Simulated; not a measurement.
**Sc2NF2 monolayer: phonon inputs changed**

Wanted: the effect of changed and faulty phonon settings on Sc2NF2 monolayer.

Program: an electronic-structure code. Level of theory: DFT LDA, scalar-relativistic, plane waves, PAW. Results are calculated unless marked as measured.

### 1. The starting structure

The cell holds 5 atoms: 1 N, 2 Sc and 2 F. Its edges and angles: a = 3.120 Å, b = 3.120 Å, c = 33.200 Å, α = 90.0°, β = 90.0°, γ = 120.0°. Vacuum lies along c.

Coordinates:

```
N Sc F
1.0
     3.12041    0.00000    0.00000
    -1.56020    2.70235    0.00000
     0.00000    0.00000   33.20000
N Sc F
1 2 2
Direct
  0.00000 0.00000 0.30120
  0.33333 0.66667 0.33761
  0.66667 0.33333 0.26480
  0.66667 0.33333 0.37259
  0.33333 0.66667 0.22982
```

### 2. Linear response at the zone centre

The cell comes from relaxations at this level that are not shown. The zone centre comes first: it holds the modes that light can see, as far as symmetry allows. No field response is asked, since the mesh shows no gap.

input.yaml

```yaml
crystal:
  lattice:
    - [3.1204070706, 0.0, 0.0]
    - [-1.5602035353, 2.7023517933, 0.0]
    - [0.0, 0.0, 33.2]
  atoms:
    - { symbol: "N", position: [0.0, 0.0, 0.3012048193] }
    - { symbol: Sc, position: [0.3333333333, 0.6666666667, 0.3376102695] }
    - { symbol: Sc, position: [0.6666666667, 0.3333333333, 0.264799369] }
    - { symbol: F, position: [0.6666666667, 0.3333333333, 0.3725874263] }
    - { symbol: F, position: [0.3333333333, 0.6666666667, 0.2298222123] }
  periodic: [true, true, false]
kpoints:
  mp_grid: { grid: [18, 18, 1] }
hamiltonian:
  xc: lda
scf:
  occupations: { method: methfessel_paxton, width: 0.15 }
output:
  eigenvalues: true
phonons:
  method: dfpt
```

Run with:

```
$ dft run input.yaml --threads 8 --pin off --max-ram 14336MiB --backend cpu --events-out ev --progress --plain --runs-dir out
```

Numbers of over 12 decimals in the logs are rounded to 6 here.

What it wrote:

```text
Warning: crystal.symmetry: narrowed to the stabiliser of the run's FFT grids — unitary ops 12 → 6. A phonons.method: dfpt run fills in the rows of the dynamical matrix that it does not solve by its symmetry operations, which is exact only for operations that map its FFT grids onto themselves: filled in by any other, the frequencies could depend on the order in which like atoms are typed, or, by more than the grids' own error, on where the crystal sits among the grids' points. Excluded: 6 operations. The run can therefore solve more perturbations, solve them on more k-points, or both, and cost more. [rest of the remark cut]
Engine: dft, aarch64-unknown-linux-gnu
Pseudopotentials: kind: paw
Pseudopotential: N, paw, valence charge 5, recommended cutoff 420 eV (normal), N.paw
Pseudopotential: Sc, paw, valence charge 11, recommended cutoff 420 eV (normal), Sc.paw
Pseudopotential: F, paw, valence charge 7, recommended cutoff 420 eV (normal), F.paw
Functional definition: SPW92
  exchange = slater_x
  correlation = pw_c
Crystal: 5 atoms, lattice volume = 279.957 Å³
Basis set: ecut = 420 eV, 5427 PW (Γ), exchange–correlation on 48×48×450 points (8 copies of the dense FFT grid, shifted against one another)
Bands: 26, of which v1, the nominal top of the filled ones, is band 21 counted from 1 (20 counted from 0)
Symmetry: 12 space group operations
k-points: 91 of 324 (irreducible under 2 space group operations, time reversal used)
Non-local potential: N, projectors of the file, l = 0: 2, l = 1: 2, l = 2: 1
Non-local potential: Sc, projectors of the file, l = 0: 3, l = 1: 2, l = 2: 3, l = 3: 1
Non-local potential: F, projectors of the file, l = 0: 2, l = 1: 2, l = 2: 1
PAW form: soft (Blöchl's): semilocal exchange-correlation on the pseudo side does not see the compensation charge
PAW frozen core: N, regenerated for the run's functional, and the local potential with it (the file was generated under x = pbe(κ = 0.804, μ = 0.219515), c = pbe(β = 0.066725))
PAW frozen core: Sc, regenerated for the run's functional, and the local potential with it (the file was generated under x = pbe(κ = 0.804, μ = 0.219515), c = pbe(β = 0.066725))
PAW frozen core: F, regenerated for the run's functional, and the local potential with it (the file was generated under x = pbe(κ = 0.804, μ = 0.219515), c = pbe(β = 0.066725))
PAW one-centre angular grid: N, 110 points (default); XC on 64 Gauss nodes
PAW one-centre angular grid: Sc, 590 points (default); XC on 64 Gauss nodes
PAW one-centre angular grid: F, 110 points (default); XC on 64 Gauss nodes
Initial density: superposition of atomic densities (neutral atoms: chi_scale 0, normalization atom), corrected by the library's trained network
Initial wavefunctions: pseudopotential atomic-orbital guess
Functional: x = slater, c = lda
SCF iter   1: F=—  HF=-6148.989061 eV  |F-HF|=—  |Δ(HF+E_count)|=         —  Δρ=8.21e-3  dr2=1.81e-1  ethr=1.77e-3  ⟨swp⟩=9.0  Hψ=15111  notcnv=0
preconditioner: auto → LDOS  [metal: Δε(μ)=0.053 eV  Ē_g=9.203 eV  σ=0.150 eV  W_gap=0.28  n_scr=20 (ndim 8)  ℏωp=10.2 eV  f_vac=0.778  D(μ)=1.30/eV (n_scr^D=8)  β→1.0]
SCF iter   2: F=—  HF=-6149.008968 eV  |F-HF|=—  |Δ(HF+E_count)|=   1.99e-2  S|Δr|=    0.00e0  Δρ=1.04e-2  dr2=2.63e-1  ethr=4.42e-4  ⟨swp⟩=3.1  Hψ=5913  notcnv=0  defer=89
SCF iter   3: F=—  HF=-6148.946456 eV  |F-HF|=—  |Δ(HF+E_count)|=   6.25e-2  S|Δr|=    0.00e0  Δρ=8.89e-4  dr2=8.75e-4  ethr=4.42e-4  ⟨swp⟩=2.1  Hψ=3624  notcnv=0  defer=89
SCF iter   4: F=—  HF=-6148.945993 eV  |F-HF|=—  |Δ(HF+E_count)|=   4.63e-4  S|Δr|=    0.00e0  Δρ=2.98e-4  dr2=1.77e-4  ethr=2.13e-6  ⟨swp⟩=4.3  Hψ=7098  notcnv=0  defer=87
SCF iter   5: F=—  HF=-6148.945987 eV  |F-HF|=—  |Δ(HF+E_count)|=   6.38e-6  S|Δr|=    0.00e0  Δρ=7.42e-5  dr2=9.55e-6  ethr=4.32e-7  ⟨swp⟩=2.5  Hψ=3659  notcnv=0  defer=87
SCF iter   6: F=—  HF=-6148.945990 eV  |F-HF|=—  |Δ(HF+E_count)|=   2.98e-6  S|Δr|=    0.00e0  Δρ=1.74e-5  dr2=4.69e-7  ethr=2.33e-8  ⟨swp⟩=4.0  Hψ=5653  notcnv=0  defer=87
SCF iter   7: F=—  HF=-6148.945855 eV  |F-HF|=—  |Δ(HF+E_count)|=   1.35e-4  S|Δr|=    0.00e0  Δρ=4.57e-6  dr2=3.37e-8  ethr=1.14e-9  ⟨swp⟩=3.1  Hψ=4724  notcnv=0  defer=88
SCF iter   8: F=—  HF=-6148.945855 eV  |F-HF|=—  |Δ(HF+E_count)|=   1.39e-7  S|Δr|=    0.00e0  Δρ=1.05e-6  dr2=2.01e-9  ethr=8.22e-11  ⟨swp⟩=3.3  Hψ=5220  notcnv=0  defer=88
SCF iter   9: F=—  HF=-6148.945855 eV  |F-HF|=—  |Δ(HF+E_count)|=   3.52e-8  S|Δr|=    0.00e0  Δρ=2.19e-7  dr2=8.82e-11  ethr=4.91e-12  ⟨swp⟩=3.3  Hψ=5371  notcnv=0  defer=88
SCF iter  10: F=-6148.945855 eV  HF=-6148.945855 eV  |F-HF|=3.64e-11  |Δ(HF+E_count)|=   1.46e-9  S|Δr|=    0.00e0  Δρ=6.89e-8  dr2=8.66e-12  ethr=1.00e-12  ⟨swp⟩=20.6  Hψ=19229  notcnv=0
SCF 1 converged in 10 iterations: F = -6148.945855 eV  dr2 = 8.66e-12
  greatest PAW one-centre occupation: 0.998 electrons in one spin orbital (limit 2), on the Sc atom at site 2 (counted from 0), in its partial waves of l = 0
DFPT response loops at Γ: preconditioner auto → none (partly filled bands, converged f_vac=0.779); β = 0.50; Broyden in place of MSR1
SCF converged after 10 iterations
Stability not checked: this state was not tested for a lower state beside it, because cold or Methfessel-Paxton smearing, or corrected tetrahedra, fill the levels in a way that the test cannot read (fill_not_monotonic; see scf.lower_state_search)
Free energy (F): -6148.945855 eV
Harris-Foulkes:  -6148.945855 eV  (|F-HF|=3.64e-11)
Internal energy: -6148.944593 eV  (E = F + TS)
E sigma→0 (E₀):  -6148.945540 eV
Entropy (-TS):   -0.001262 eV (-0.252 meV/atom)
Fermi energy:    -3.980082 eV
--- Per-component energies (eV) ---
  E_band       = -950.107206
  E_kinetic    = 1073.911105
  E_local      = -117076.536238  (includes V_loc(G=0)·N_el)
  E_nonlocal   = 367.925282
  E_hartree    = 57807.061045
  E_xc         = -427.032078
  E_vxc        = -542.054293  (∫ρ·V_xc dr)
  E_paw        = -2312.588748  (= ΣΔE_a)
  E_vpaw       = -387.479319  (= ΣTr[D̂ρ^β])
  E_aug_tail   = 0.004181  (compensation charges beyond the density's cutoff)
  E_ewald      = 54417.394465
  E_core_change = 0.916393  (= ΣΔE_core)
  E_smearing   = -0.001262  (= −TS)
  E_closure    = 0.000000  (closes the sum)
  Σ components = -6148.945855   (vs F -6148.945855, Δ=0.00e0)
--- Band table (eV; the first three rows and the last of 91) ---
  k-point 0: bands = [... 17 lower, -8.5565, -7.5656, -7.5656, -3.0139, -3.0139, -2.8628, -1.7810 (-1.7810°), -1.6555, ... 1 higher]
  k-point 1: bands = [... 17 lower, -8.5322, -7.6615, -7.5861, -3.0990, -2.9575, -2.8468, -1.7225 (-1.7225°), -1.6633, ... 1 higher]
  k-point 2: bands = [... 17 lower, -8.4765, -7.9111, -7.6402, -3.3427, -2.7951, -2.7664, -1.6871 (-1.6871°), -1.5983, ... 1 higher]
  k-point 90: bands = [... 17 lower, -9.0627, -8.5431, -8.3725, -3.4829, -2.8682, -1.4361, -1.2410, -0.9954, ... 1 higher]
  ° read free of the cell's end (the report's vacuum.weakly_bound_levels)
--- Phonons (Γ-DFPT): 10 representative perturbations + reference, on 91 of 324 k-points (Σ response iterations 53) ---
  ASR residual: 8.977e-5 → 0.000e0 eV/Å²; symmetrization residual: 1.467e-5 eV/Å²
  The last average, over the group as it would stand without the narrowing to the FFT grids, took up to 1.145e-6 eV/Å² of the zone centre's force constants
  ASR residual per site (eV/Å²): 5.42e-5 3.43e-5 3.59e-5 8.98e-5 8.84e-5
  Γ frequencies (cm⁻¹): 0.00 0.00 0.00 182.33 182.33 276.42 310.13 310.13 310.96 310.96 449.82 515.92 549.68 549.68 591.44
  non-analytic LO–TO correction: not included (Born effective charges unavailable; polar crystals: no LO–TO splitting at Γ)
```

Run time: 2.2 min. Hardware: 8 threads of Arm Neoverse V1, shared host; peak memory 2.5 GiB.

This step gave:

```yaml
gap_on_the_k_mesh: 0 eV
sum_rule_residual_before_enforcement: 8.98e-5 eV/Å²
point_group: -3m
area_per_atom: 1.686 Å²
highest_optical_mode_at_the_zone_centre_no_lo_to_term: 591.4 cm⁻¹
lowest_optical_zone_centre_mode: 182.3 cm⁻¹
```

Patterns of degenerate modes are one choice out of their space. The modes at Γ (shares of kinetic energy by element, %):

```csv
mode,frequency (cm⁻¹),symmetry,N %,Sc %,F %
1,0.0,acoustic,10,63,27
2,0.0,acoustic,10,63,27
3,0.0,acoustic,10,63,27
4,182.3,Eg,0,54,46
5,182.3,Eg,0,54,46
6,276.4,A1g,0,41,59
7,310.1,Eu,3,24,73
8,310.1,Eu,3,24,73
9,311.0,Eg,0,46,54
10,311.0,Eg,0,46,54
11,449.8,A2u,18,14,68
12,515.9,A1g,0,59,41
13,549.7,Eu,87,13,0
14,549.7,Eu,87,13,0
15,591.4,A2u,72,23,5
```

Displacements in mode 5 (182.3 cm⁻¹), the largest set to 1:
```
N1   0.00  0.00  0.00
Sc2  0.06 -0.70  0.00
Sc3 -0.06  0.70  0.00
F4   0.08 -1.00  0.00
F5  -0.08  1.00  0.00
```

Displacements in mode 9 (311.0 cm⁻¹), the largest set to 1:
```
N1   0.00  0.00  0.00
Sc2  0.15  0.60  0.00
Sc3 -0.15 -0.60  0.00
F4  -0.25 -1.00  0.00
F5   0.25  1.00  0.00
```

Before it was imposed, the acoustic sum rule was missed by 9.0e-5 eV/Å². Small misses are needed for a sound result but don't prove that mesh and cutoff are converged. The lowest optical mode is real, 182 cm⁻¹.

### 3. Phonons on a q mesh

Stability and thermal properties need the whole zone. Linear response on a 4×4×1 q mesh gives force constants as far as a supercell of that size would.

input.yaml, as its differences from that of step 2:

```diff
@@ -13,3 +13,3 @@
 kpoints:
-  mp_grid: { grid: [18, 18, 1] }
+  mp_grid: { grid: [20, 20, 1] }
 hamiltonian:
@@ -22 +22,10 @@
   method: dfpt
+  qmesh: [4, 4, 1]
+  temperatures: { t_max: 1000, t_step: 50 }
+  qpath:
+    path:
+      - [0.0, 0.0, 0.0]
+      - [0.5, 0.0, 0.0]
+      - [0.33333333, 0.33333333, 0.0]
+      - [0.0, 0.0, 0.0]
+    npoints: 10
```

What it wrote:

```text
[...]
Crystal: 5 atoms, lattice volume = 279.957 Å³
Basis set: ecut = 420 eV, 5427 PW (Γ), exchange–correlation on 48×48×450 points (8 copies of the dense FFT grid, shifted against one another)
Bands: 26, of which v1, the nominal top of the filled ones, is band 21 counted from 1 (20 counted from 0)
Symmetry: 12 space group operations
k-points: 44 of 400 (irreducible under 6 space group operations, time reversal used)
[...]
SCF iter   1: F=—  HF=-6148.990393 eV  |F-HF|=—  |Δ(HF+E_count)|=         —  Δρ=8.25e-3  dr2=1.83e-1  ethr=1.77e-3  ⟨swp⟩=8.9  Hψ=7334  notcnv=0
[...]
SCF iter  11: F=-6148.946786 eV  HF=-6148.946786 eV  |F-HF|=3.00e-11  |Δ(HF+E_count)|=  5.55e-11  S|Δr|=    0.00e0  Δρ=1.58e-8  dr2=4.66e-13  ethr=1.00e-12  ⟨swp⟩=19.1  Hψ=8816  notcnv=0
SCF 1 converged in 11 iterations: F = -6148.946786 eV  dr2 = 4.66e-13
[...]
phonons: the bands overlap, so this run is a metal and interpolates without the dipole-dipole term. If the crystal is really an insulator or semiconductor, its LO-TO splitting is missing
NSCF: frozen V_eff on 44 k-points
[...]
DFPT response loops at q = (0, 0, 0) (fractional): preconditioner auto → none (partly filled bands, converged f_vac=0.779); β = 0.50; Broyden in place of MSR1
[...]
SCF converged after 11 iterations
[...]
Free energy (F): -6148.946786 eV
[...]
Internal energy: -6148.946445 eV  (E = F + TS)
E sigma→0 (E₀):  -6148.946701 eV
Entropy (-TS):   -0.000340 eV (-0.068 meV/atom)
Fermi energy:    -3.933995 eV
[...]
--- Band table (eV; the first three rows and the last of 44) ---
  k-point 0: bands = [... 17 lower, -8.5560, -7.5650, -7.5650, -3.0123, -3.0123, -2.8612, -1.7801 (-1.7801°), -1.6551, ... 1 higher]
  k-point 1: bands = [... 17 lower, -8.5360, -7.6432, -7.5817, -3.0808, -2.9665, -2.8495, -1.7318 (-1.7318°), -1.6612, ... 1 higher]
  k-point 2: bands = [... 17 lower, -8.4879, -7.8521, -7.6267, -3.2833, -2.8338, -2.7863, -1.6817 (-1.6817°), -1.6215, ... 1 higher]
  k-point 43: bands = [... 17 lower, -9.0232, -8.8937, -8.3825, -2.8934, -2.3565, -2.1015, -1.2926, -0.9349, ... 1 higher]
  ° read free of the cell's end (the report's vacuum.weakly_bound_levels)
--- Phonons (Γ-DFPT): 10 representative perturbations + reference (Σ response iterations 52) ---
  ASR residual: 2.648e-5 → 0.000e0 eV/Å²; symmetrization residual: 9.702e-6 eV/Å²
[...]
ASR residual per site (eV/Å²): 7.60e-6 2.35e-5 2.43e-5 2.65e-5 2.55e-5
[...]
--- Phonons (arbitrary-q DFPT): 4 irreducible q on the 4×4×1 mesh ---
  q = [0.0000, 0.0000, 0.0000] (star 1, of the zone-centre solve; hermiticity 7.92e-7, symmetrization 5.87e-13, taken by the last average 7.02e-8): -0.00 0.00 0.00 182.55 182.55 276.45 310.13 310.13 313.52 313.52 449.99 515.83 549.55 549.55 592.21
  q = [0.0000, 0.2500, 0.0000] (star 6, 15 solved perturbations on 210 of 400 k-point pairs; hermiticity 9.64e-7, symmetrization 2.65e-11, taken by the last average 2.08e-7): 109.29 143.60 205.72 209.12 245.98 255.25 305.43 310.17 319.44 327.33 415.50 426.73 532.59 536.47 558.61
[...]
q = [0.2500, 0.2500, 0.0000] (star 6, 10 solved perturbations in 3050 linear systems a pass and spin channel, the states on 400 of 400 k-point pairs; hermiticity 6.13e-7, symmetrization 2.84e-11, taken by the last average 2.72e-7): 203.49 227.68 239.60 251.51 267.09 268.91 304.62 313.18 316.99 329.33 391.11 403.97 517.28 535.45 549.37
  sum rule: each row above includes the acoustic sum rule's correction from the zone centre's row sums; it moved no ω² by more than (0.62 cm⁻¹)²
  mesh force constants: q→R imaginary residual 2.32e-18; ASR residual 2.648e-5 → 0.000e0 eV/Å²; symmetrization residual 1.954e-14 eV/Å²
  interpolated dispersion: 31 rows × 15 modes
  density of states and harmonic sums: on the 24×24×1 q-mesh, interpolated from the force constants of a 4×4×1 supercell (no non-analytic term)
  largest difference from the sums on the solved wave vectors: F 4.76e-2 eV, S 6.33e-5 and C_V 1.58e-5 eV/K
  zero-point energy: 0.311091 eV/cell   skipped modes (ω ≤ 0): 3   left out of the sums: 3.47e-4 of the cell's modes: C_V's classical limit lies that fraction below 3 k_B per atom; for a crystal, a wire or a layer, F and S can be off by more, and a phonons.interpolated_qmesh denser along its periods is the remedy for the sampling
```

Wall time 17 min (8 threads); peak memory 5.7 GiB; 2.3 h of CPU time.

This step gave:

- sum-rule residual before enforcement: 2.65e-5 eV/Å²
- lowest frequency on the path: 0 cm⁻¹
- highest frequency on the path or at a solved wavevector: 592.2 cm⁻¹
- mean frequency: 334.6 cm⁻¹
- highest optical mode at the zone centre (no LO-TO term): 592.2 cm⁻¹
- lowest optical zone-centre mode: 182.6 cm⁻¹
- lowest mode on the q mesh (acoustic modes at Γ apart): 109.3 cm⁻¹
- zero-point energy per atom: 62.22 meV
- heat capacity at 300 K: 19.93 J/(mol atoms K)
- vibrational entropy at 300 K: 18.04 J/(mol atoms K)
- edges of the widest gap between branches, on path and mesh: 337.7, 387.6 cm⁻¹

Frequencies (cm⁻¹) solved at each irreducible wavevector; negative means imaginary. Frequencies by wavevector, by row:

```csv
q in reciprocal lattice units,star,mode 1,mode 2,mode 3,mode 4,mode 13,mode 14,mode 15
0 0 0,1,0,0,0,182.6,549.5,549.5,592.2
0 0.25 0,6,109.3,143.6,205.7,209.1,532.6,536.5,558.6
0 -0.5 0,3,220.5,226.1,226.4,230,527.6,536.3,571.9
0.25 0.25 0,6,203.5,227.7,239.6,251.5,517.3,535.5,549.4
```

Symmetry leaves 4 wavevectors to solve. The lowest mode among them, the acoustic zeros apart, lies at q = (0, 0.25, 0) and is real, 109 cm⁻¹.

(Part 1 of 2 ends here.)

[Logs are printed without paths, hosts, clocks, repeated set-up lines and the standing remarks that a program may print on its own settings, such as how far it seeks lower states.]

[Hosts, paths, dates, database ids (printed as entryN), source tags and the programs' standing remarks are cut or masked in the printed files.]
